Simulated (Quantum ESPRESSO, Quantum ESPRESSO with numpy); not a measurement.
# Li3TeI (invented, antiperovskite type): Seebeck coefficient, 600 K against p-type doping, fitted and tested on a withheld row

System: Li3TeI (invented, antiperovskite type), 1 I, 1 Te and 3 Li in the cell, space group Pm-3m. Cell as run: a = 5.277, b = 5.277, c = 5.277 Å, angles 90.0, 90.0, 90.0°, 5 atoms. From the study “Carriers in Li3TeI (invented, antiperovskite type)”.

Method: DFT PBE, scalar-relativistic, plane waves, SG15 norm-conserving pseudopotentials (Quantum ESPRESSO 7.5). Settings shared by all rows: cutoff 80 Ry. At 300 K and 1e18 cm⁻³ the electrons give a Lorenz number of 2.18e-8 V²/K², against 1.86e-8 for one parabolic band: non-parabolic or further bands raise it, and so does an edge that the interpolation resolves poorly, so the value is rough. The order of the valleys is fragile: by their volume potentials in PBE the M valley drops below the Γ valley at a volume change of about -1.0 %. Semilocal functionals usually give gaps that are too small, and light masses that are too light along with them. Spin–orbit coupling is left out, which can shift and split bands of the heavier elements.

Mean of the diagonal.

The table, with one value held back:

```tsv
p-type doping (cm⁻³)	Seebeck coefficient, 600 K (μV/K)
1.000e17	971.6
1.000e18	?
3.000e18	678.5
1.000e19	574.9
3.000e19	480.5
1.000e20	377.8
3.000e20	285.9
1.000e21	191.2
```

What Seebeck coefficient, 600 K should the row at p-type doping = 1.000e18 cm⁻³ hold? Fit a suitable law to the other rows.

**Law.** For a non-degenerate semiconductor the Seebeck coefficient moves by (k/e) ln 10 = 198 μV/K for each decade of carriers, a straight line in log10 n. Only rows with |S| over 200 μV/K (a picked bound, near the onset of degeneracy) and past any maximum of |S| are used. In symbols, S = c0 + c1 log10 n, with Seebeck coefficient, 600 K in μV/K.

**Fit.** Least squares on 6 rows: the means are 19.0718 for log10 n and 561.533 for the value; the sums about the means are Sxx = 7.65163 and Sxy = -1510.8. So c1 = Sxy/Sxx = -197.449 and c0 = 561.533 − c1 × 19.0718 = 4327.24.

```tsv
p-type doping (cm⁻³)	log10 n	computed	fit	computed − fit
1.000e17	17	971.6	970.61	0.99
3.000e18	18.477	678.5	678.97	-0.47
1.000e19	19	574.9	575.71	-0.81
3.000e19	19.477	480.5	481.53	-1.03
1.000e20	20	377.8	378.26	-0.46
3.000e20	20.477	285.9	284.08	1.82
```

The slope is -197 μV/K a decade, 100 % of the non-degenerate 198.

**Prediction.** At p-type doping = 1.000e18 cm⁻³, log10 n = 18, so the law predicts 773.16 μV/K. The computed value is 773.2 μV/K, within one unit of its last digit of the prediction. The row lies between fitted rows, so this is an interpolation. The miss is of the size of the rounding of the printed values.

Wall times in the study that this comes from, which may hold more runs than are used here (Quantum ESPRESSO's pw.x, PBE, Li3TeI, 5 atoms, cutoff 80 Ry), all on 4 MPI ranks of Arm Neoverse V1, shared host:

| run | k-mesh | dense mesh | runs | wall time |
| --- | --- | --- | --- | --- |
| SCF | 4×4×4 | – | 2 | 18 s each |
| cell relaxation | 4×4×4 | – | 1 | 2.7 min |
| states at fixed density | 10×10×10 | 10×10×10 | 1 | 67 s |
| bands at fixed density | – | – | 2 | 64 s to 3.4 min each |

Each time is that of one step. Some steps read the files of earlier runs, which need not all be listed here.

[Launcher and loader lines and one remark on files are left out of these logs.]

[Logs are printed without paths, hosts, clocks, repeated set-up lines and the standing remarks that a program may print on its own settings, such as how far it seeks lower states.]

[Hosts, paths, dates, database ids (printed as entryN), source tags and the programs' standing remarks are cut or masked in the printed files.]
